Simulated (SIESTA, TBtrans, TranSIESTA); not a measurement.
# Transport through 3 layers of LiF(001) between Al(100) leads (relaxed at zero bias, lead layers held), part 5 of 6

Wanted: T(E) and the current-voltage curve of 3 layers of LiF(001) between Al(100) leads (relaxed at zero bias, lead layers held). The current runs along the third cell vector; the first and last atoms are layers of the leads.

SIESTA 5.4.2, TranSIESTA 5.4.2 and TBtrans 5.4.2; PBE, numerical atomic orbitals (SZP), PseudoDojo norm-conserving files converted to PSML; Green functions with half-infinite leads (the session's first sound run).

So far, transmission at the Fermi level: step 5 (transmission at zero bias) 0.0108; step 7 (bias -0.3 V) 1.0e-4. Also open channels of the lead: step 5 1.68.

**9. Transmission and current under bias, bias -0.6 V**

This step: PBE, numerical atomic orbitals (SZP), PseudoDojo norm-conserving files converted to PSML; open system by non-equilibrium Green functions (TBtrans 5.4.2).

TBT.fdf

```
TS.Voltage -0.6 eV
%block TBT.k
  18 0 0 0.0
  0 18 0 0.0
  0 0 1 0.0
%endblock TBT.k
%block TBT.Contour.line
  from -1.02 eV to 1.02 eV
  delta 0.04 eV
  method mid-rule
%endblock TBT.Contour.line
TBT.T.Bulk true
TBT.DOS.Gf true
TBT.T.Eig 0
TBT.Elecs.Eta 0.0001 eV
%include DEV.fdf
```

Command:

```console
$ OMP_NUM_THREADS=1 mpirun -n 4 tbtrans TBT.fdf > main.tbt-0.6.out
```

What it wrote:

```text
[set-up: chosen lines alone; mixer, timer, moment and ruler lines and repeats of a warning are left out throughout]
                           *  WELCOME TO TBtrans  *
reinit: Reading from file TBT.fdf
reinit: System Label: DEV
tbt: Number of transport k-points = 164
tbt: Electronic temperature (reference)             =  300.0000 K
tbt: Voltage                                        =   -0.6000 Volts
tbt:           >> Electrodes <<
tbt: >> Left
tbt:   Chemical shift                               =   -0.300000 eV
[...]
tbt:   Chemical shift                               =    0.300000 eV
tbt:   Electronic temperature                       =  300.000000 K
tbt:   Electrode self-energy imaginary Eta          =  0.1000E-03 eV
ts:              >> TBtrans contour <<
 Left principal cell is perfect!
 Right principal cell is perfect!
Region (11): [A]-device
  [ 5 -- 15 ]
  [ 1 -- 4 ]
  [ 16 -- 19 ]
  [ 12 -- 15 ]
Region (3): [TRI] device region
tbt: [memory] sum of electrode and sparse: 7.215 MB
tbt: Estimated file size of DEV.TBT.nc: 5.178 MB
[...]
Currents (ensure entire Fermi function window):
Left -> Right, V [V] / I [A]: -.600000     V / -.396032E-08 A
Left -> Right, V [V] / P [W]: -.600000     V / -.141773E-08 W
```

It took 20 s on 4 MPI ranks of Arm Neoverse V1, shared host; peak memory 0.24 GiB.

One spin; bias -0.6 V. Transmission against energy, zero at the mean Fermi level:

energy (eV), transmission and a bar:
```
   -1.000    0.00011 #
   -0.920    0.00014 #
   -0.800    0.00010 #
   -0.720    0.00010 #
   -0.680    0.00064 #########
   -0.600    0.00009 
   -0.520    0.00012 #
   -0.440    0.00198 ##############################
   -0.320    0.00012 #
   -0.280    0.00054 #######
   -0.240    0.00008 
   -0.160    0.00007 
   -0.040    0.00024 ###
    0.000    0.00007 
    0.040    0.00006 
    0.160    0.00020 ##
    0.240    0.00023 ###
    0.320    0.00175 ###########################
    0.440    0.00010 #
    0.520    0.00007 
    0.600    0.00006 
    0.720    0.00072 ##########
    0.800    0.00008 
    0.920    0.00024 ###
    1.000    0.00006
```

The current is -7.92 nA for both spins, so I/V is 1.7e-4 G0. TBtrans prints one spin, half of that.

**10. The open system under bias, bias -0.9 V**

This step: PBE, numerical atomic orbitals (SZP), PseudoDojo norm-conserving files converted to PSML; open system by non-equilibrium Green functions (TranSIESTA 5.4.2).

The bias moves on to -0.9 V from the last converged density.

DEV.fdf

```
SystemLabel DEV
NumberOfAtoms 19
NumberOfSpecies 3
%block ChemicalSpeciesLabel
  1 13 Al
  2 9 F
  3 3 Li
%endblock ChemicalSpeciesLabel
LatticeConstant 1.0 Ang
%block LatticeVectors
  2.856711 0.000000 0.000000
  0.000000 2.856711 0.000000
  0.000000 0.000000 33.500000
%endblock LatticeVectors
AtomicCoordinatesFormat Ang
%block AtomicCoordinatesAndAtomicSpecies
  0.000000 0.000000 1.010000 1
  1.428356 1.428356 3.030000 1
  0.000000 0.000000 5.050000 1
  1.428356 1.428356 7.070000 1
  0.000000 0.000000 9.114496 1
  1.428356 1.428356 11.153766 1
  1.428355 1.428356 13.772508 2
  0.000000 0.000000 13.765852 3
  0.000000 0.000000 15.739742 2
  1.428356 1.428356 15.740847 3
  1.428356 1.428356 17.708902 2
  0.000000 0.000000 17.716015 3
  1.428356 1.428356 20.341628 1
  0.000000 0.000000 22.381322 1
  1.428356 1.428356 24.426538 1
  0.000000 0.000000 26.430000 1
  1.428356 1.428356 28.450000 1
  0.000000 0.000000 30.470000 1
  1.428356 1.428356 32.490000 1
%endblock AtomicCoordinatesAndAtomicSpecies
XC.Functional GGA
XC.Authors PBE
PAO.BasisSize SZP
PAO.EnergyShift 0.01 Ry
PAO.SplitNorm 0.15
Mesh.Cutoff 300 Ry
ElectronicTemperature 300 K
Spin non-polarized
MaxSCFIterations 120
SCF.MustConverge true
SCF.DM.Tolerance 0.002
SCF.H.Tolerance 0.03 eV
TS.SCF.DM.Tolerance 0.0001
TS.SCF.H.Tolerance 3.675e-04 Ry
SCF.Mixer.Method Pulay
SCF.Mixer.Weight 0.05
SCF.Mixer.History 4
WriteMullikenPop 1
PAO.Polarization.NonPerturbative true
%block kgrid.MonkhorstPack
  10 0 0 0.0
  0 10 0 0.0
  0 0 2 0.0
%endblock kgrid.MonkhorstPack
%block TS.Elecs
  Left
  Right
%endblock TS.Elecs
%block TS.Elec.Left
  HS ELEC.TSHS
  DM-init bulk
  chemical-potential Left
  semi-inf-direction -A3
  electrode-position 1
  bulk true
  Eta 0.0001 eV
  Out-of-core true
  tbt.Out-of-core false
%endblock TS.Elec.Left
%block TS.Elec.Right
  HS ELEC.TSHS
  DM-init bulk
  chemical-potential Right
  semi-inf-direction +A3
  electrode-position end -1
  bulk true
  Eta 0.0001 eV
  Out-of-core true
  tbt.Out-of-core false
%endblock TS.Elec.Right
%block TS.ChemPots
  Left
  Right
%endblock TS.ChemPots
%block TS.ChemPot.Left
  mu V/2
  contour.eq
    begin
      C-Left
      T-Left
    end
%endblock TS.ChemPot.Left
%block TS.Contour.C-Left
  part circle
  from -70.0 eV + V/2 to -10 kT + V/2
  points 40
  method g-legendre
%endblock TS.Contour.C-Left
%block TS.Contour.T-Left
  part tail
  from prev to inf
  points 10
  method g-fermi
%endblock TS.Contour.T-Left
%block TS.ChemPot.Right
  mu -V/2
  contour.eq
    begin
      C-Right
      T-Right
    end
%endblock TS.ChemPot.Right
%block TS.Contour.C-Right
  part circle
  from -70.0 eV - V/2 to -10 kT - V/2
  points 40
  method g-legendre
%endblock TS.Contour.C-Right
%block TS.Contour.T-Right
  part tail
  from prev to inf
  points 10
  method g-fermi
%endblock TS.Contour.T-Right
TS.Elecs.Neglect.Principal true
TS.Contours.Eq.Pole 2.5 eV
%block TS.Contours.nEq
  neq
%endblock TS.Contours.nEq
%block TS.Contour.nEq.neq
  part line
  from -|V|/2 - 5 kT to |V|/2 + 5 kT
  delta 0.02 eV
  method mid-rule
%endblock TS.Contour.nEq.neq
Diag.ParallelOverK true
SaveElectrostaticPotential true
DM.UseSaveDM true
SolutionMethod transiesta
TS.Voltage -0.9 eV
TS.SCF.dQ.Converge false
TS.Contours.nEq.Eta 0.005 eV
```

Command:

```console
$ OMP_NUM_THREADS=1 mpirun -n 4 siesta DEV.fdf > main.scf-0.9.out
```

What it wrote:

```text
[...]
initatomlists: Number of atoms, orbitals, and projectors:     19   159   297
siesta: k-grid: Number of k-points = 116
ts: Voltage                                         =   -0.9000 Volts
Attempting to read DM, EDM from TSDE file... Succeeded...
InitMesh: MESH = 30 x 30 x 360 = 324000
[...]
iscf     Eharris(eV)        E_KS(eV)     FreeEng(eV)     dDmax    Ef(eV) dHmax(eV)
[...]
ts-scf:   40    -3688.972840    -3688.972124    -3688.972124  0.000409 -4.650363  0.004716
ts-q:    44.321    11.254     0.676    11.254     0.749 -0.500E-03
[...]
ts-scf:   42    -3688.971127    -3688.971611    -3688.971611  0.000579 -4.650363  0.002438
ts-q:    44.321    11.254     0.676    11.254     0.749 -0.498E-03
ts-scf:   43    -3688.973199    -3688.972418    -3688.972418  0.000077 -4.650363  0.002974
[...]
SCF Convergence by DM+H criterion
max |DM_out - DM_in|         :     0.0000772881
max |H_out - H_in|      (eV) :     0.0029743331
     Q(TS) - Q(dev)          :    -0.0004980268
SCF cycle converged after 43 iterations
Total charge                  [Q]  :     68.99950
Excess charge                [dQ]  : -4.98027E-04
siesta:         Total =   -3422.385795
siesta:         Fermi =      -4.650363
Job completed
```

Wall time 5.4 min (4 MPI ranks); peak memory 0.99 GiB.

Electrostatic, planar mean. Potential energy less that at 0 V, bias -0.9 V against z:

| z (Å) | potential energy less that at 0 V, bias -0.9 V (eV) |
| --- | --- |
| 0 | -0.450 |
| 2 | -0.449 |
| 4 | -0.449 |
| 6 | -0.448 |
| 8 | -0.449 |
| 10 | -0.447 |
| 12 | -0.442 |
| 14 | -0.242 |
| 16 | 0.0240 |
| 18 | 0.286 |
| 20 | 0.457 |
| 22 | 0.450 |
| 24 | 0.449 |
| 26 | 0.450 |
| 28 | 0.449 |
| 30 | 0.450 |
| 32 | 0.452 |

The open region is not held to a fixed charge; it ends 5.0e-4 electron under neutrality, which is small. Between means over 1.5 Å inside either lead (below z = 11.2 and above 22.4 Å) the potential energy changes by 99.6 % of the bias.

**11. The series together**

Results by setting:

| bias (V) | excess charge of the open region (e) |
| --- | --- |
| -0.9 | -4.98e-4 |
| -0.6 | -7.05e-4 |
| -0.3 | -6.24e-4 |

The runs together. The potential energy less that at 0 V by z:

| z (Å) | -0.9 (eV) | -0.6 (eV) | -0.3 (eV) |
| --- | --- | --- | --- |
| 0 | -0.450 | -0.300 | -0.150 |
| 2 | -0.449 | -0.299 | -0.149 |
| 4 | -0.449 | -0.299 | -0.150 |
| 6 | -0.448 | -0.299 | -0.150 |
| 8 | -0.449 | -0.298 | -0.151 |
| 10 | -0.447 | -0.296 | -0.150 |
| 12 | -0.442 | -0.294 | -0.148 |
| 14 | -0.242 | -0.163 | -0.0772 |
| 16 | 0.0240 | 0.0121 | 0.0101 |
| 18 | 0.286 | 0.186 | 0.0950 |
| 20 | 0.457 | 0.301 | 0.151 |
| 22 | 0.450 | 0.295 | 0.149 |
| 24 | 0.449 | 0.292 | 0.145 |
| 26 | 0.450 | 0.296 | 0.149 |
| 28 | 0.449 | 0.294 | 0.146 |
| 30 | 0.450 | 0.298 | 0.148 |
| 32 | 0.452 | 0.300 | 0.150 |

**12. Transmission and current under bias, bias -0.9 V**

This step: PBE, numerical atomic orbitals (SZP), PseudoDojo norm-conserving files converted to PSML; open system by non-equilibrium Green functions (TBtrans 5.4.2).

TBT.fdf, as its differences from that of step 9:

```diff
@@ -1,2 +1,2 @@
-TS.Voltage -0.6 eV
+TS.Voltage -0.9 eV
 %block TBT.k
```

Command:

```console
$ OMP_NUM_THREADS=1 mpirun -n 4 tbtrans TBT.fdf > main.tbt-0.9.out
```

What it wrote:

```text
[set-up: chosen lines alone; mixer, timer, moment and ruler lines and repeats of a warning are left out throughout]
                           *  WELCOME TO TBtrans  *
reinit: Reading from file TBT.fdf
reinit: System Label: DEV
tbt: Number of transport k-points = 164
tbt: Electronic temperature (reference)             =  300.0000 K
tbt: Voltage                                        =   -0.9000 Volts
tbt:           >> Electrodes <<
tbt: >> Left
tbt:   Chemical shift                               =   -0.450000 eV
[...]
tbt:   Chemical shift                               =    0.450000 eV
tbt:   Electronic temperature                       =  300.000000 K
tbt:   Electrode self-energy imaginary Eta          =  0.1000E-03 eV
ts:              >> TBtrans contour <<
 Left principal cell is perfect!
 Right principal cell is perfect!
Region (11): [A]-device
  [ 5 -- 15 ]
  [ 1 -- 4 ]
  [ 16 -- 19 ]
  [ 12 -- 15 ]
Region (3): [TRI] device region
tbt: [memory] sum of electrode and sparse: 7.215 MB
tbt: Estimated file size of DEV.TBT.nc: 5.178 MB
[...]
Currents (ensure entire Fermi function window):
Left -> Right, V [V] / I [A]: -.900000     V / -.718746E-08 A
Left -> Right, V [V] / P [W]: -.900000     V / -.333422E-08 W
```

Elapsed: 20 s, on 4 MPI ranks; peak memory 0.24 GiB.

One spin; bias -0.9 V. The transmission by energy, zero at the mean Fermi level:

| energy (eV) | transmission |
| --- | --- |
| -1.000 | 1.1e-4 |
| -0.920 | 9.7e-5 |
| -0.880 | 1.0e-4 |
| -0.800 | 9.5e-5 |
| -0.720 | 9.1e-5 |
| -0.640 | 4.9e-4 |
| -0.600 | 2.3e-4 |
| -0.520 | 8.9e-5 |
| -0.480 | 0.00169 |
| -0.440 | 3.5e-4 |
| -0.360 | 9.0e-5 |
| -0.320 | 8.2e-5 |
| -0.240 | 8.8e-5 |
| -0.160 | 1.1e-4 |
| -0.120 | 6.8e-5 |
| -0.040 | 6.5e-5 |
| 0.000 | 6.8e-5 |
| 0.040 | 8.5e-5 |
| 0.120 | 0.00102 |
| 0.160 | 3.8e-4 |
| 0.240 | 9.3e-5 |
| 0.320 | 7.9e-4 |
| 0.360 | 5.8e-5 |
| 0.440 | 8.1e-5 |
| 0.520 | 7.1e-5 |
| 0.560 | 0.00128 |
| 0.600 | 7.4e-5 |
| 0.640 | 6.4e-5 |
| 0.720 | 2.0e-4 |
| 0.800 | 5.2e-5 |
| 0.880 | 5.4e-5 |
| 0.920 | 5.6e-4 |
| 1.000 | 2.3e-4 |

The current is -14.4 nA for both spins, so I/V is 2.1e-4 G0. TBtrans prints one spin, half of that.

**13. Side by side**

The runs compared:

| bias (V) | current (A, both spins) |
| --- | --- |
| -0.9 | -1.44e-8 |
| -0.6 | -7.92e-9 |
| -0.3 | -2.72e-9 |

The runs together. Table of transmission by energy, zero at the mean Fermi level:

| energy (eV) | -0.9 | -0.6 | -0.3 |
| --- | --- | --- | --- |
| -1.000 | 1.1e-4 | 1.1e-4 | 1.4e-4 |
| -0.920 | 9.7e-5 | 1.4e-4 | 1.2e-4 |
| -0.880 | 1.0e-4 | 1.7e-4 | 1.1e-4 |
| -0.800 | 9.5e-5 | 9.7e-5 | 1.3e-4 |
| -0.720 | 9.1e-5 | 9.9e-5 | 1.0e-4 |
| -0.640 | 4.9e-4 | 8.9e-5 | 1.5e-4 |
| -0.600 | 2.3e-4 | 8.5e-5 | 9.2e-5 |
| -0.520 | 8.9e-5 | 1.2e-4 | 9.2e-5 |
| -0.480 | 0.00169 | 2.8e-4 | 9.0e-5 |
| -0.440 | 3.5e-4 | 0.00198 | 8.7e-5 |
| -0.360 | 9.0e-5 | 9.9e-5 | 1.1e-4 |
| -0.320 | 8.2e-5 | 1.2e-4 | 1.1e-4 |
| -0.240 | 8.8e-5 | 8.2e-5 | 9.0e-5 |
| -0.160 | 1.1e-4 | 7.4e-5 | 9.5e-5 |
| -0.120 | 6.8e-5 | 7.5e-5 | 9.4e-5 |
| -0.040 | 6.5e-5 | 2.4e-4 | 1.7e-4 |
| 0.000 | 6.8e-5 | 6.9e-5 | 1.0e-4 |
| 0.040 | 8.5e-5 | 6.1e-5 | 8.3e-5 |
| 0.120 | 0.00102 | 8.2e-5 | 2.0e-4 |
| 0.160 | 3.8e-4 | 2.0e-4 | 1.7e-4 |
| 0.240 | 9.3e-5 | 2.3e-4 | 8.4e-5 |
| 0.320 | 7.9e-4 | 0.00175 | 9.2e-5 |
| 0.360 | 5.8e-5 | 8.2e-5 | 1.3e-4 |
| 0.440 | 8.1e-5 | 9.9e-5 | 1.7e-4 |
| 0.520 | 7.1e-5 | 6.6e-5 | 7.7e-5 |
| 0.560 | 0.00128 | 1.7e-4 | 7.7e-5 |
| 0.600 | 7.4e-5 | 6.4e-5 | 1.5e-4 |
| 0.640 | 6.4e-5 | 8.9e-5 | 9.3e-5 |
| 0.720 | 2.0e-4 | 7.2e-4 | 2.1e-4 |
| 0.800 | 5.2e-5 | 8.1e-5 | 8.9e-5 |
| 0.880 | 5.4e-5 | 1.5e-4 | 1.2e-4 |
| 0.920 | 5.6e-4 | 2.4e-4 | 4.0e-4 |
| 1.000 | 2.3e-4 | 6.3e-5 | 1.2e-4 |

**14. Current against voltage**

This step: PBE, numerical atomic orbitals (SZP), PseudoDojo norm-conserving files converted to PSML; open system by non-equilibrium Green functions (SIESTA post-processed).

The currents of all voltages are gathered, beside the estimate that a fixed zero-bias T(E) would give.

Table of current through one cell, both spins by bias:

| bias (V) | self-consistent (nA) | from the zero-bias transmission (nA) |
| --- | --- | --- |
| 0.000 | 0 | 0 |
| -0.300 | -2.72 | -49.1 |
| -0.600 | -7.92 | -78.6 |
| -0.900 | -14.4 | -89.4 |

**15. The electrode run with other settings**

This step: PBE, numerical atomic orbitals (SZP), PseudoDojo norm-conserving files converted to PSML; periodic bulk run (SIESTA 5.4.2).

System of this step: principal layer of the lead. The cell holds 4 atoms: 4 Al. Its edges and angles: a = 2.857 Å, b = 2.857 Å, c = 8.080 Å, α = 90.0°, β = 90.0°, γ = 90.0°. The structure's axis is c.

ELEC.fdf

```
SystemLabel ELEC
NumberOfAtoms 4
NumberOfSpecies 3
%block ChemicalSpeciesLabel
  1 13 Al
  2 9 F
  3 3 Li
%endblock ChemicalSpeciesLabel
LatticeConstant 1.0 Ang
%block LatticeVectors
  2.856711 0.000000 0.000000
  0.000000 2.856711 0.000000
  0.000000 0.000000 8.080000
%endblock LatticeVectors
AtomicCoordinatesFormat Ang
%block AtomicCoordinatesAndAtomicSpecies
  0.000000 0.000000 1.010000 1
  1.428356 1.428356 3.030000 1
  0.000000 0.000000 5.050000 1
  1.428356 1.428356 7.070000 1
%endblock AtomicCoordinatesAndAtomicSpecies
XC.Functional GGA
XC.Authors PBE
PAO.BasisSize SZP
PAO.EnergyShift 0.01 Ry
PAO.SplitNorm 0.15
Mesh.Cutoff 300 Ry
ElectronicTemperature 300 K
Spin non-polarized
MaxSCFIterations 100
SCF.MustConverge true
SCF.DM.Tolerance 0.0001
SCF.H.Tolerance 0.001 eV
SCF.Mixer.Method Pulay
SCF.Mixer.Weight 0.05
SCF.Mixer.History 10
WriteMullikenPop 1
PAO.Polarization.NonPerturbative true
%block kgrid.MonkhorstPack
  10 0 0 0.0
  0 10 0 0.0
  0 0 1 0.0
%endblock kgrid.MonkhorstPack
Diag.ParallelOverK true
TS.HS.Save true
TS.DE.Save true
```

Command:

```console
$ OMP_NUM_THREADS=1 mpirun -n 4 siesta ELEC.fdf > main.v0.lead.out
```

What it wrote:

```text
[set-up: chosen lines alone; mixer, timer, moment and ruler lines and repeats of a warning are left out throughout]
                           *  WELCOME TO SIESTA  *
reinit: Reading from file ELEC.fdf
reinit: System Label: ELEC
Semicore shell(s) with  2 electrons included in the valence for Li
%block PAO.Basis                 # Define Basis set
# WARNING: This information might be incomplete!
Al                    3                    # Species label, number of l-shells
 n=3   0   1                         # n, l, Nzeta
   6.130
   1.000
 n=3   1   1                         # n, l, Nzeta
   7.969
   1.000
 n=3   2   1                         # n, l, Nzeta
   7.969
   1.000
F                     3                    # Species label, number of l-shells
 n=2   0   1                         # n, l, Nzeta
   3.215
   1.000
 n=2   1   1                         # n, l, Nzeta
   3.929
   1.000
 n=3   2   1                         # n, l, Nzeta
   3.929
   1.000
Li                    3                    # Species label, number of l-shells
 n=1   0   1                         # n, l, Nzeta
   2.447
   1.000
 n=2   0   1                         # n, l, Nzeta
   8.986
   1.000
 n=2   1   1                         # n, l, Nzeta
   8.986
   1.000
%endblock PAO.Basis
siesta: System type = bulk
initatomlists: Number of atoms, orbitals, and projectors:      4    36    72
redata: Spin configuration                          = none
redata: Mesh Cutoff                                 =   300.0000 Ry
redata: Max. number of SCF Iter                     =      100
Total number of electrons:    12.000000
siesta: k-grid: Number of k-points = 56
Attempting to read DM from file... Failed...
InitMesh: MESH = 30 x 30 x 90 = 81000
InitMesh: Mesh cutoff (required, used) =   300.000   304.798 Ry
[...]
iscf     Eharris(eV)        E_KS(eV)     FreeEng(eV)     dDmax    Ef(eV) dHmax(eV)
   scf:    1     -236.520888     -249.921832     -249.924659  1.126106 -4.599703  0.070040
   scf:    2     -249.922279     -249.922056     -249.924877  0.000583 -4.601474  0.066452
   scf:    3     -249.926056     -249.924087     -249.926848  0.011010 -4.634190  0.000571
   scf:    4     -249.924089     -249.924088     -249.926848  0.000201 -4.634098  0.000280
   scf:    5     -249.924089     -249.924088     -249.926848  0.000061 -4.634261  0.000008
SCF Convergence by DM+H criterion
max |DM_out - DM_in|         :     0.0000606295
max |H_out - H_in|      (eV) :     0.0000078454
SCF cycle converged after 5 iterations
[...]
siesta: E_KS(eV) =             -249.9241
[...]
Max    0.000158    constrained
[...]
siesta: Final energy (eV):
siesta:  Band Struct. =    -107.383922
siesta:       Kinetic =      90.646249
siesta:       Hartree =       0.260177
siesta:         Edftu =       0.000000
siesta:       Eso     =       0.000000
siesta:    Ext. field =       0.000000
siesta:         Exch. =    -100.699335
siesta:         Corr. =     -17.296288
siesta:     Bulk bias =       0.000000
siesta:   Exch.-corr. =    -117.995623
siesta:  Ion-electron =     -80.512073
siesta:       Ion-ion =    -142.322819
siesta:       Ekinion =       0.000000
siesta: D3 dispersion =       0.000000
siesta:         Total =    -249.924088
siesta:         Fermi =      -4.634261
[...]
WARNING: BASIS_ENTHALPY and BASIS_HARRIS_ENTHALPY files are deprecated. They will be removed in future releases.
[...]
Mulliken Atomic Populations:
Atom #   charge [q] valence [e]  Species
     1    -0.000000    3.000000  Al
     2     0.000000    3.000000  Al
     3    -0.000000    3.000000  Al
     4     0.000000    3.000000  Al
--------------------
 Total     0.000000
[...]
Job completed
Job completed
```

Wall time 6.2 s (4 MPI ranks); peak memory 0.73 GiB.

The run finished. A setting was moved off its sound value on purpose, so it serves as a test and not as the result.

The fault put into the input: one k-point along the electrode (lead_nz = 1).

One k-point can't fix the lead's Fermi level, so the junction is matched to a wrong level; some tens of points along the current serve.

[end of part 5 of 6]

[Logs are printed without paths, hosts, clocks, repeated set-up lines and the standing remarks that a program may print on its own settings, such as how far it seeks lower states.]

[Hosts, paths, dates, database ids (printed as entryN), source tags and the programs' standing remarks are cut or masked in the printed files.]

[The hand estimate by Mott's formula is printed only where it lies within 25 % of the full integral.]
